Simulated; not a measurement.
# Gaps and forces of glassy CaAl2Si6O16 (175 atoms) up the ladder of functionals, part 2 of 3

What does exact exchange change in glassy CaAl2Si6O16 (175 atoms)?

Kohn-Sham DFT, PBE, PAW (set soft_2), plane waves.

The cell: 14 Al, 7 Ca, 112 O and 42 Si. The quench rate of 20 K/ps is orders of magnitude faster than experiment. The network of bonds at the start is that of the classical potential that made the cell. Sampling is at Γ alone, for a cell whose shortest periodic width is 13 Å.

So far. Step 3 (Functional HSE06): Forces differ from the reference by 161 meV/Å r.m.s., 12 % of their size; the pressure by -4.8 GPa and the gap by +1.6 eV. It took 2 min and 16 cycles; the reference's time can't be set against it, since the two runs asked for unlike analyses.

## Step 4: Functional r2SCAN (500 eV)

The meta-GGA r2SCAN uses the kinetic energy density as well as the density and its gradient. Besides, the cutoff goes from 420 to 500 eV.

This step: Kohn-Sham DFT, r2SCAN, PAW (set soft_2), plane waves.

Input file input.yaml:

```yaml
crystal:
  lattice:
    - [13.2196, 0.0, 0.0]
    - [0.0, 13.2196, 0.0]
    - [0.0, 0.0, 13.2196]
  atoms:
    [... the 175 atom lines of step 2 ...]
kpoints:
  mp_grid: { grid: [1, 1, 1] }
hamiltonian:
  xc: r2scan
scf:
  occupations: { method: fermi_dirac, width: 0.05 }
output:
  forces: true
  stress: true
  populations: true
  dos:
    method: { smearing: { sigma: 0.08 } }
    de: 0.1
    projected: { site_lists: { Al: [Al], Ca: [Ca], O: [O], Si: [Si] } }
  eigenvalues: true
```

Launch:

```console
$ dft run input.yaml --threads 6 --pin off --max-ram 102400MiB --backend cuda --events-out ev --progress --plain --runs-dir out
```

What it wrote:

```text
[...]
GPU FFT provider: cuFFT
GPU libraries: cuBLAS 13.8.2, cuFFT 12.4.0, cuSOLVER 12.3.4
Crystal: 175 atoms, lattice volume = 2310.229 Å³
Basis set: ecut = 500 eV, 58365 PW (Γ), exchange–correlation on 400×400×400 points (64 copies of the dense FFT grid, shifted against one another)
Bands: 651, of which v1, the nominal top of the filled ones, is band 476 counted from 1 (475 counted from 0)
Symmetry: 1 space group operations
[...]
k-points: 1
[...]
GPU buffer pool allocated for 1000000 grid points (all kernels)
[...]
SCF iter   1: F=—  HF=-111058.653393 eV  |F-HF|=—  |Δ(HF+E_count)|=         —  Δρ=7.53e-3  dr2=1.41e0  dr2_τ=1.41e1  ethr=1.77e-3  ⟨swp⟩=7.0  Hψ=3404  notcnv=0  defer=152
[...]
SCF iter   9: F=—  HF=-111063.647487 eV  |F-HF|=—  |Δ(HF+E_count)|=   2.38e-7  Δρ=2.77e-6  dr2=1.76e-7  dr2_τ=2.04e-8  ethr=1.99e-10  ⟨swp⟩=2.0  Hψ=901  notcnv=0  defer=168
SCF iter  10: F=-111063.647487 eV  HF=-111063.647487 eV  |F-HF|=6.29e-9  |Δ(HF+E_count)|=   6.39e-8  Δρ=1.35e-6  dr2=4.03e-8  dr2_τ=5.06e-9  ethr=1.05e-11  ⟨swp⟩=17.0  Hψ=4465  notcnv=0
SCF 1 converged in 10 iterations: F = -111063.647487 eV  dr2 = 4.03e-8
[...]
SCF converged after 10 iterations
Free energy (F): -111063.647487 eV
[...]
Internal energy: -111063.647487 eV  (E = F + TS)
E sigma→0 (E₀):  -111063.647487 eV
Fermi energy:    5.844827 eV
[...]
Σ components = -111063.647487   (vs F -111063.647487, Δ=0.00e0)
--- Forces (eV/Å), atoms counted from 1 ---
  atom   1  Al    -0.57143127     1.42670815    -0.91776345
  atom   2  Al     1.61552623     0.44476374     0.96817806
  atom   3  Al    -1.81683648     0.95130423     1.70991444
  atom   4  Al     0.52245693    -1.18133395    -0.91589219
[...]
atom 175  Si     1.38795651     2.58053983     1.59446470
  max |Σ_I F_I| component: 2.68e-4 eV/Å
--- Stress (GPa, compression-positive) ---
        0.878663       1.400600       0.174493
        1.400620       0.327501       1.961828
        0.174488       1.961848       2.034961
  P = ⅓ Tr σ = 1.0804 GPa (10.804 kbar)
--- Band table (eV) ---
[...]
--- Löwdin populations: 175 sites ---
  site symbol       q [e]
     0     Al      1.5728
     1     Al      1.5298
     2     Al      1.5437
[...]
174     Si      2.1589
  spilling = 0.012583 (of n_electrons = 952.000000)
```

The job ended after 6.2 s (1 × NVIDIA H100 80GB HBM3 with 6 threads of AMD EPYC 7R13 (Zen 3), shared host; peak memory 1.7 GiB; 12 s of CPU time).

That memory is the host's; the program planned up to 7.7 GiB on the GPU.

Forces differ from the reference by 127 meV/Å r.m.s., 9.8 % of their size; the pressure by -4.8 GPa and the gap by +0.53 eV.

## Step 5: Functional LDA

LDA has no gradient correction and tends to overbind.

This step: Kohn-Sham DFT, LDA, PAW (set soft_2), plane waves.

Edit input.yaml of step 4 so:

```diff
@@ -10,3 +10,3 @@
 hamiltonian:
-  xc: r2scan
+  xc: lda
 scf:
```

What it wrote:

```text
[...]
GPU FFT provider: cuFFT
GPU libraries: cuBLAS 13.8.2, cuFFT 12.4.0, cuSOLVER 12.3.4
Crystal: 175 atoms, lattice volume = 2310.229 Å³
Basis set: ecut = 420 eV, 45025 PW (Γ)
Bands: 651, of which v1, the nominal top of the filled ones, is band 476 counted from 1 (475 counted from 0)
Symmetry: 1 space group operations
[...]
k-points: 1
[...]
GPU buffer pool allocated for 729000 grid points (all kernels)
[...]
SCF iter   1: F=—  HF=-107547.621386 eV  |F-HF|=—  |Δ(HF+E_count)|=         —  Δρ=1.38e-2  dr2=4.05e0  ethr=1.77e-3  ⟨swp⟩=7.0  Hψ=3379  notcnv=0  defer=145
[...]
SCF iter   9: F=—  HF=-107546.434390 eV  |F-HF|=—  |Δ(HF+E_count)|=   5.44e-7  Δρ=5.86e-6  dr2=7.71e-7  ethr=3.62e-10  ⟨swp⟩=3.0  Hψ=864  notcnv=0  defer=168
SCF iter  10: F=-107546.434391 eV  HF=-107546.434391 eV  |F-HF|=3.87e-8  |Δ(HF+E_count)|=   1.41e-7  Δρ=1.55e-6  dr2=8.30e-8  ethr=1.05e-11  ⟨swp⟩=19.0  Hψ=3935  notcnv=0
SCF 1 converged in 10 iterations: F = -107546.434391 eV  dr2 = 8.30e-8
[...]
SCF converged after 10 iterations
Free energy (F): -107546.434391 eV
[...]
Internal energy: -107546.434391 eV  (E = F + TS)
E sigma→0 (E₀):  -107546.434391 eV
Fermi energy:    5.482489 eV
[...]
Σ components = -107546.434391   (vs F -107546.434391, Δ=0.00e0)
--- Forces (eV/Å), atoms counted from 1 ---
  atom   1  Al    -0.56542710     1.37722063    -0.87811416
  atom   2  Al     1.53027091     0.43014813     0.92354642
  atom   3  Al    -1.72161376     0.87478741     1.61915453
  atom   4  Al     0.47553876    -1.13425719    -0.84700150
[...]
atom 175  Si     1.38546544     2.49414598     1.58991213
  max |Σ_I F_I| component: 4.34e-4 eV/Å
--- Stress (GPa, compression-positive) ---
       -1.580416       1.312872       0.167033
        1.312872      -2.084425       1.845629
        0.167033       1.845629      -0.588201
  P = ⅓ Tr σ = -1.4177 GPa (-14.177 kbar)
--- Band table (eV) ---
[...]
--- Löwdin populations: 175 sites ---
  site symbol       q [e]
     0     Al      1.6731
     1     Al      1.6263
     2     Al      1.6450
[...]
174     Si      2.2682
  spilling = 0.012995 (of n_electrons = 952.000000)
```

Elapsed: 4.2 s, on 1 × NVIDIA H100 80GB HBM3 with 6 threads; peak memory 1.4 GiB; 7.3 s of CPU time.

That memory is the host's; the program planned up to 6.5 GiB on the GPU.

Forces differ from the reference by 150 meV/Å r.m.s., 12 % of their size; the pressure by -7.3 GPa and the gap by -0.17 eV.

## Step 6: Functional PBE0

PBE0 mixes in a quarter of exact exchange at all ranges.

This step: Kohn-Sham DFT, PBE0, PAW (set soft_2), plane waves.

Edit input.yaml of step 5 so:

```diff
@@ -10,3 +10,3 @@
 hamiltonian:
-  xc: lda
+  xc: pbe0
 scf:
```

What it wrote:

```text
[...]
GPU FFT provider: cuFFT
GPU libraries: cuBLAS 13.8.2, cuFFT 12.4.0, cuSOLVER 12.3.4
Crystal: 175 atoms, lattice volume = 2310.229 Å³
Basis set: ecut = 420 eV, 45025 PW (Γ), exchange–correlation on 180×180×180 points (8 copies of the dense FFT grid, shifted against one another)
Bands: 651, of which v1, the nominal top of the filled ones, is band 476 counted from 1 (475 counted from 0)
Symmetry: 1 space group operations
[...]
k-points: 1
[...]
GPU buffer pool allocated for 729000 grid points (all kernels)
[...]
SCF iter   1: F=—  HF=-110693.989060 eV  |F-HF|=—  |Δ(HF+E_count)|=         —  Δρ=2.18e-3  dr2=1.43e-1  ethr=1.77e-3  ⟨swp⟩=14.0  Hψ=4883  notcnv=0  reapply=1
[...]
SCF iter   5: F=-110694.050327 eV  HF=-110694.050271 eV  |F-HF|=5.56e-5  |Δ(HF+E_count)|=   6.30e-4  Δρ=8.01e-5  dr2=8.47e-5  ethr=8.73e-9  ⟨swp⟩=3.0  Hψ=2486  notcnv=0
SCF 1 stopped early in 5 iterations: F = -110694.050327 eV  dr2 = 8.47e-5
[...]
GPU FFT provider: cuFFT
GPU libraries: cuBLAS 13.8.2, cuFFT 12.4.0, cuSOLVER 12.3.4
[...]
GPU buffer pool allocated for 729000 grid points (all kernels)
[...]
Exchange kernel: α = 0.2500, full range, Wigner–Seitz truncation, v(0) = 5989.3474 eV·Å³, q-mesh 1×1×1, nearest image of the exchange supercell L = 13.22 Å, pair-density grid 64×64×64, without the augmentation charges, whose exchange is taken in its separable form (sized by the pseudopotential files, [...]
Frozen-core exchange: fock
SCF iter   1: F=—  HF=-110738.536938 eV  |F-HF|=—  |Δ(HF+E_count)|=         —  Δρ=6.53e-3  dr2=9.29e-1  ethr=8.90e-8  ⟨swp⟩=14.0  Hψ=5151  notcnv=0  reapply=1
[...]
SCF iter   6: F=—  HF=-110738.610125 eV  |F-HF|=—  |Δ(HF+E_count)|=   6.89e-4  Δρ=1.05e-4  dr2=2.28e-4  ethr=8.90e-8  ⟨swp⟩=5.0  Hψ=1642  notcnv=0
SCF iter   7: F=-110738.610057 eV  HF=-110738.610063 eV  |F-HF|=5.96e-6  |Δ(HF+E_count)|=   6.26e-5  Δρ=2.97e-5  dr2=2.42e-5  ethr=2.26e-8  ⟨swp⟩=4.0  Hψ=1420  notcnv=0
SCF 2 stopped early in 7 iterations: F = -110738.610057 eV  dr2 = 2.42e-5
[...]
hybrid outer 1: dexx = +4.502e-1 eV, tail = 3.58e-4 eV
GPU FFT provider: cuFFT
GPU libraries: cuBLAS 13.8.2, cuFFT 12.4.0, cuSOLVER 12.3.4
GPU buffer pool allocated for 729000 grid points (all kernels)
[...]
Frozen-core exchange: fock
SCF iter   1: F=—  HF=-110738.607179 eV  |F-HF|=—  |Δ(HF+E_count)|=         —  Δρ=3.00e-5  dr2=1.45e-5  ethr=1.88e-7  ⟨swp⟩=20.0  Hψ=2785  notcnv=0  reapply=1
[...]
SCF iter   5: F=—  HF=-110738.607183 eV  |F-HF|=—  |Δ(HF+E_count)|=   1.06e-7  Δρ=1.12e-6  dr2=1.88e-8  ethr=7.72e-12 (applied; sched 2.63e-12)  ⟨swp⟩=7.0  Hψ=1733  notcnv=0  defer=37
SCF iter   6: F=-110738.607183 eV  HF=-110738.607183 eV  |F-HF|=4.95e-10  |Δ(HF+E_count)|=   4.57e-9  Δρ=2.13e-7  dr2=8.89e-10  ethr=6.38e-12 (applied; sched 1.90e-12)  ⟨swp⟩=5.0  Hψ=1268  notcnv=0  defer=26
SCF 3 converged in 6 iterations: F = -110738.607183 eV  dr2 = 8.89e-10
[...]
Free energy (F): -110738.607183 eV
Frozen-core exchange: fock
[...]
Internal energy: -110738.607183 eV  (E = F + TS)
E sigma→0 (E₀):  -110738.607183 eV
Fermi energy:    5.542560 eV
[...]
Σ components = -110738.607183   (vs F -110738.607183, Δ=0.00e0)
--- Forces (eV/Å), atoms counted from 1 ---
  atom   1  Al    -0.60770198     1.46944681    -0.87707479
  atom   2  Al     1.62480428     0.39495400     0.95609329
  atom   3  Al    -1.81045810     0.91790571     1.69091382
  atom   4  Al     0.48720239    -1.20254085    -0.87527387
[...]
atom 175  Si     1.38505011     2.58353863     1.57349718
  max |Σ_I F_I| component: 2.86e-4 eV/Å
--- Stress (GPa, compression-positive) ---
        0.727296       1.415312       0.209902
        1.415313       0.235927       2.002428
        0.209906       2.002416       1.961214
  P = ⅓ Tr σ = 0.9748 GPa (9.748 kbar)
--- Band table (eV) ---
[...]
--- Löwdin populations: 175 sites ---
  site symbol       q [e]
     0     Al      1.5687
     1     Al      1.5299
     2     Al      1.5406
[...]
174     Si      2.1638
  spilling = 0.012620 (of n_electrons = 952.000000)
```

Wall time 2.2 min (1 × NVIDIA H100 80GB HBM3 with 6 threads); peak memory 8.5 GiB.

That memory is the host's; the program planned up to 8.2 GiB on the GPU.

Forces differ from the reference by 164 meV/Å r.m.s., 13 % of their size; the pressure by -4.9 GPa and the gap by +2.4 eV. It took 2.2 min and 18 cycles; the reference's time can't be set against it, since the two runs asked for unlike analyses.

## Step 7: Functional PBEsol

PBEsol restores the gradient expansion of exchange for slowly varying densities and usually gives shorter bonds in solids than PBE.

This step: Kohn-Sham DFT, PBEsol, PAW (set soft_2), plane waves.

Edit input.yaml of step 6 so:

```diff
@@ -10,3 +10,3 @@
 hamiltonian:
-  xc: pbe0
+  xc: pbesol
 scf:
```

What it wrote:

```text
[...]
GPU FFT provider: cuFFT
GPU libraries: cuBLAS 13.8.2, cuFFT 12.4.0, cuSOLVER 12.3.4
Crystal: 175 atoms, lattice volume = 2310.229 Å³
Basis set: ecut = 420 eV, 45025 PW (Γ), exchange–correlation on 180×180×180 points (8 copies of the dense FFT grid, shifted against one another)
Bands: 651, of which v1, the nominal top of the filled ones, is band 476 counted from 1 (475 counted from 0)
Symmetry: 1 space group operations
[...]
k-points: 1
[...]
GPU buffer pool allocated for 729000 grid points (all kernels)
[...]
SCF iter   1: F=—  HF=-109014.380227 eV  |F-HF|=—  |Δ(HF+E_count)|=         —  Δρ=1.20e-2  dr2=2.61e0  ethr=1.77e-3  ⟨swp⟩=7.0  Hψ=3379  notcnv=0  defer=144
[...]
SCF iter   9: F=—  HF=-109013.654890 eV  |F-HF|=—  |Δ(HF+E_count)|=   1.41e-6  Δρ=4.63e-6  dr2=4.59e-7  ethr=2.12e-10  ⟨swp⟩=3.0  Hψ=928  notcnv=0  defer=168
SCF iter  10: F=-109013.654891 eV  HF=-109013.654891 eV  |F-HF|=6.79e-8  |Δ(HF+E_count)|=   3.46e-7  Δρ=1.29e-6  dr2=5.02e-8  ethr=1.05e-11  ⟨swp⟩=16.0  Hψ=4126  notcnv=0
SCF 1 converged in 10 iterations: F = -109013.654891 eV  dr2 = 5.02e-8
[...]
SCF converged after 10 iterations
Free energy (F): -109013.654891 eV
[...]
Internal energy: -109013.654891 eV  (E = F + TS)
E sigma→0 (E₀):  -109013.654891 eV
Fermi energy:    5.808859 eV
[...]
Σ components = -109013.654891   (vs F -109013.654891, Δ=0.00e0)
--- Forces (eV/Å), atoms counted from 1 ---
  atom   1  Al    -0.55038347     1.37204115    -0.89294939
  atom   2  Al     1.50950099     0.54412700     1.03453897
  atom   3  Al    -1.73816556     0.93797989     1.66839690
  atom   4  Al     0.54196608    -1.13245226    -0.80327105
[...]
atom 175  Si     1.43645886     2.53713965     1.67524345
  max |Σ_I F_I| component: 1.62e-4 eV/Å
--- Stress (GPa, compression-positive) ---
        2.859780       1.292365       0.050960
        1.292366       2.234045       1.760819
        0.050961       1.760813       3.660277
  P = ⅓ Tr σ = 2.9180 GPa (29.180 kbar)
--- Band table (eV) ---
[...]
--- Löwdin populations: 175 sites ---
  site symbol       q [e]
     0     Al      1.6498
     1     Al      1.6070
     2     Al      1.6213
[...]
174     Si      2.2502
  spilling = 0.012904 (of n_electrons = 952.000000)
```

The job ended after 4.6 s (1 × NVIDIA H100 80GB HBM3 with 6 threads; peak memory 1.4 GiB; 7.9 s of CPU time).

That memory is the host's; the program planned up to 6.4 GiB on the GPU.

Forces differ from the reference by 49 meV/Å r.m.s., 3.7 % of their size; the pressure by -2.9 GPa and the gap by -0.052 eV.

## Step 8: Functional B3LYP

B3LYP mixes in a fifth of exact exchange at all ranges, with LYP correlation.

This step: Kohn-Sham DFT, B3LYP, PAW (set soft_2), plane waves.

Edit input.yaml of step 7 so:

```diff
@@ -10,3 +10,3 @@
 hamiltonian:
-  xc: pbesol
+  xc: b3lyp
 scf:
```

What it wrote:

```text
[...]
GPU FFT provider: cuFFT
GPU libraries: cuBLAS 13.8.2, cuFFT 12.4.0, cuSOLVER 12.3.4
Crystal: 175 atoms, lattice volume = 2310.229 Å³
Basis set: ecut = 420 eV, 45025 PW (Γ), exchange–correlation on 180×180×180 points (8 copies of the dense FFT grid, shifted against one another)
Bands: 651, of which v1, the nominal top of the filled ones, is band 476 counted from 1 (475 counted from 0)
Symmetry: 1 space group operations
[...]
k-points: 1
[...]
GPU buffer pool allocated for 729000 grid points (all kernels)
[...]
SCF iter   1: F=—  HF=-111147.622587 eV  |F-HF|=—  |Δ(HF+E_count)|=         —  Δρ=1.40e-2  dr2=2.81e0  ethr=1.77e-3  ⟨swp⟩=14.0  Hψ=4883  notcnv=0  reapply=1
[...]
SCF iter   4: F=—  HF=-111146.856577 eV  |F-HF|=—  |Δ(HF+E_count)|=   2.53e-3  Δρ=6.69e-4  dr2=5.59e-3  ethr=1.77e-6  ⟨swp⟩=5.0  Hψ=1325  notcnv=0
SCF iter   5: F=-111146.856748 eV  HF=-111146.856937 eV  |F-HF|=1.89e-4  |Δ(HF+E_count)|=   3.60e-4  Δρ=1.46e-4  dr2=3.85e-4  ethr=5.88e-7  ⟨swp⟩=5.0  Hψ=1321  notcnv=0
SCF 1 stopped early in 5 iterations: F = -111146.856748 eV  dr2 = 3.85e-4
[...]
GPU FFT provider: cuFFT
GPU libraries: cuBLAS 13.8.2, cuFFT 12.4.0, cuSOLVER 12.3.4
[...]
GPU buffer pool allocated for 729000 grid points (all kernels)
[...]
Frozen-core exchange: fock
SCF iter   1: F=—  HF=-111223.562622 eV  |F-HF|=—  |Δ(HF+E_count)|=         —  Δρ=5.49e-3  dr2=7.00e-1  ethr=4.05e-7  ⟨swp⟩=19.0  Hψ=4536  notcnv=0  reapply=1
[...]
SCF iter   6: F=—  HF=-111223.518981 eV  |F-HF|=—  |Δ(HF+E_count)|=   2.08e-3  Δρ=1.21e-4  dr2=3.16e-4  ethr=2.72e-8  ⟨swp⟩=5.0  Hψ=2216  notcnv=0
SCF iter   7: F=-111223.518882 eV  HF=-111223.518892 eV  |F-HF|=1.06e-5  |Δ(HF+E_count)|=   8.86e-5  Δρ=2.54e-5  dr2=2.14e-5  ethr=2.72e-8  ⟨swp⟩=4.0  Hψ=1318  notcnv=0
SCF 2 stopped early in 7 iterations: F = -111223.518882 eV  dr2 = 2.14e-5
[...]
hybrid outer 1: dexx = +2.289e-1 eV, tail = 1.68e-4 eV
GPU FFT provider: cuFFT
GPU libraries: cuBLAS 13.8.2, cuFFT 12.4.0, cuSOLVER 12.3.4
GPU buffer pool allocated for 729000 grid points (all kernels)
[...]
Frozen-core exchange: fock
SCF iter   1: F=—  HF=-111223.517560 eV  |F-HF|=—  |Δ(HF+E_count)|=         —  Δρ=3.68e-5  dr2=2.34e-5  ethr=8.85e-8  ⟨swp⟩=20.0  Hψ=2753  notcnv=1  reapply=1
[...]
SCF iter   5: F=-111223.517555 eV  HF=-111223.517555 eV  |F-HF|=1.41e-9  |Δ(HF+E_count)|=   2.07e-8  Δρ=4.45e-7  dr2=4.23e-9  ethr=6.88e-12  ⟨swp⟩=6.0  Hψ=1262  notcnv=0  defer=1
SCF 3 converged in 5 iterations: F = -111223.517555 eV  dr2 = 4.23e-9
[...]
Free energy (F): -111223.517556 eV
Frozen-core exchange: fock
[...]
Internal energy: -111223.517556 eV  (E = F + TS)
E sigma→0 (E₀):  -111223.517556 eV
Fermi energy:    5.704406 eV
[...]
Σ components = -111223.517556   (vs F -111223.517556, Δ=-1.46e-11)
--- Forces (eV/Å), atoms counted from 1 ---
  atom   1  Al    -0.58885385     1.47665883    -0.90459140
  atom   2  Al     1.65315904     0.32150857     0.97013827
  atom   3  Al    -1.84492704     0.90781284     1.68220166
  atom   4  Al     0.47274548    -1.17822132    -0.92548735
[...]
atom 175  Si     1.34200984     2.57149183     1.53830348
  max |Σ_I F_I| component: 2.06e-4 eV/Å
--- Stress (GPa, compression-positive) ---
        2.482543       1.468122       0.239327
        1.468122       1.991951       1.991561
        0.239319       1.991575       3.750365
  P = ⅓ Tr σ = 2.7416 GPa (27.416 kbar)
--- Band table (eV) ---
[...]
--- Löwdin populations: 175 sites ---
  site symbol       q [e]
     0     Al      1.5695
     1     Al      1.5252
     2     Al      1.5411
[...]
174     Si      2.1570
  spilling = 0.012403 (of n_electrons = 952.000000)
```

Wall time 2.2 min (1 × NVIDIA H100 80GB HBM3 with 6 threads); peak memory 8.4 GiB; 10 min of CPU time.

That memory is the host's; the program planned up to 8.2 GiB on the GPU.

Forces differ from the reference by 154 meV/Å r.m.s., 12 % of their size; the pressure by -3.1 GPa and the gap by +1.9 eV. It took 2.2 min and 17 cycles; the reference's time can't be set against it, since the two runs asked for unlike analyses.

## Step 9: A repeat

The input is that of the reference in all keys that bear on the result, so the run is a repeat.

This step: Kohn-Sham DFT, PBE, PAW (set soft_2), plane waves.

input.yaml, the sections that differ from step 8:

```yaml
kpoints:
  mp_grid: { grid: [1, 1, 1], shift: [0.0, 0.0, 0.0] }
hamiltonian:
  xc: pbe
output:
  forces: true
  stress: true
  populations: true
  dos:
    method: { smearing: { sigma: 0.15 } }
    de: 0.1
    projected: { site_lists: { Al: [Al], Ca: [Ca], O: [O], Si: [Si] } }
  eigenvalues: true
# crystal, scf: as in step 8
```

What it wrote:

```text
[...]
GPU FFT provider: cuFFT
GPU libraries: cuBLAS 13.8.2, cuFFT 12.4.0, cuSOLVER 12.3.4
Crystal: 175 atoms, lattice volume = 2310.229 Å³
Basis set: ecut = 420 eV, 45025 PW (Γ), exchange–correlation on 180×180×180 points (8 copies of the dense FFT grid, shifted against one another)
Bands: 651, of which v1, the nominal top of the filled ones, is band 476 counted from 1 (475 counted from 0)
Symmetry: 1 space group operations
[...]
k-points: 1
[...]
GPU buffer pool allocated for 729000 grid points (all kernels)
[...]
SCF iter   1: F=—  HF=-110694.026189 eV  |F-HF|=—  |Δ(HF+E_count)|=         —  Δρ=2.15e-3  dr2=1.39e-1  ethr=1.77e-3  ⟨swp⟩=7.0  Hψ=3379  notcnv=0  defer=146
[...]
SCF iter   8: F=—  HF=-110694.038253 eV  |F-HF|=—  |Δ(HF+E_count)|=   2.09e-6  Δρ=6.36e-6  dr2=8.41e-7  ethr=3.48e-10  ⟨swp⟩=2.0  Hψ=885  notcnv=0  defer=168
SCF iter   9: F=-110694.038253 eV  HF=-110694.038253 eV  |F-HF|=1.82e-8  |Δ(HF+E_count)|=   1.95e-7  Δρ=1.84e-6  dr2=7.56e-8  ethr=1.05e-11  ⟨swp⟩=17.0  Hψ=4166  notcnv=0
SCF 1 converged in 9 iterations: F = -110694.038253 eV  dr2 = 7.56e-8
[...]
SCF converged after 9 iterations
Free energy (F): -110694.038253 eV
[...]
Internal energy: -110694.038253 eV  (E = F + TS)
E sigma→0 (E₀):  -110694.038253 eV
Fermi energy:    5.955400 eV
[...]
Σ components = -110694.038253   (vs F -110694.038253, Δ=0.00e0)
--- Forces (eV/Å), atoms counted from 1 ---
  atom   1  Al    -0.54741238     1.38550751    -0.90631415
  atom   2  Al     1.53152206     0.54242452     1.07970862
  atom   3  Al    -1.77575665     0.95981669     1.68948543
  atom   4  Al     0.55762338    -1.12710448    -0.82426265
[...]
atom 175  Si     1.43216985     2.54922784     1.67449729
  max |Σ_I F_I| component: 7.17e-5 eV/Å
--- Stress (GPa, compression-positive) ---
        5.795570       1.339031       0.040288
        1.339032       5.135061       1.750289
        0.040290       1.750282       6.596223
  P = ⅓ Tr σ = 5.8423 GPa (58.423 kbar)
--- Band table (eV) ---
[...]
--- Löwdin populations: 175 sites ---
  site symbol       q [e]
     0     Al      1.6226
     1     Al      1.5806
     2     Al      1.5939
[...]
174     Si      2.2240
  spilling = 0.012671 (of n_electrons = 952.000000)
```

Wall time 4 s (1 × NVIDIA H100 80GB HBM3 with 6 threads); peak memory 1.4 GiB; 7.2 s of CPU time.

That memory is the host's; the program planned up to 6.4 GiB on the GPU.

Forces differ from the reference by 0 meV/Å r.m.s., 0 % of their size.

[end of part 2 of 3]

[Logs are printed without paths, hosts, clocks, repeated set-up lines and the standing remarks that a program may print on its own settings, such as how far it seeks lower states.]

[Hosts, paths, dates, database ids (printed as entryN), source tags and the programs' standing remarks are cut or masked in the printed files.]
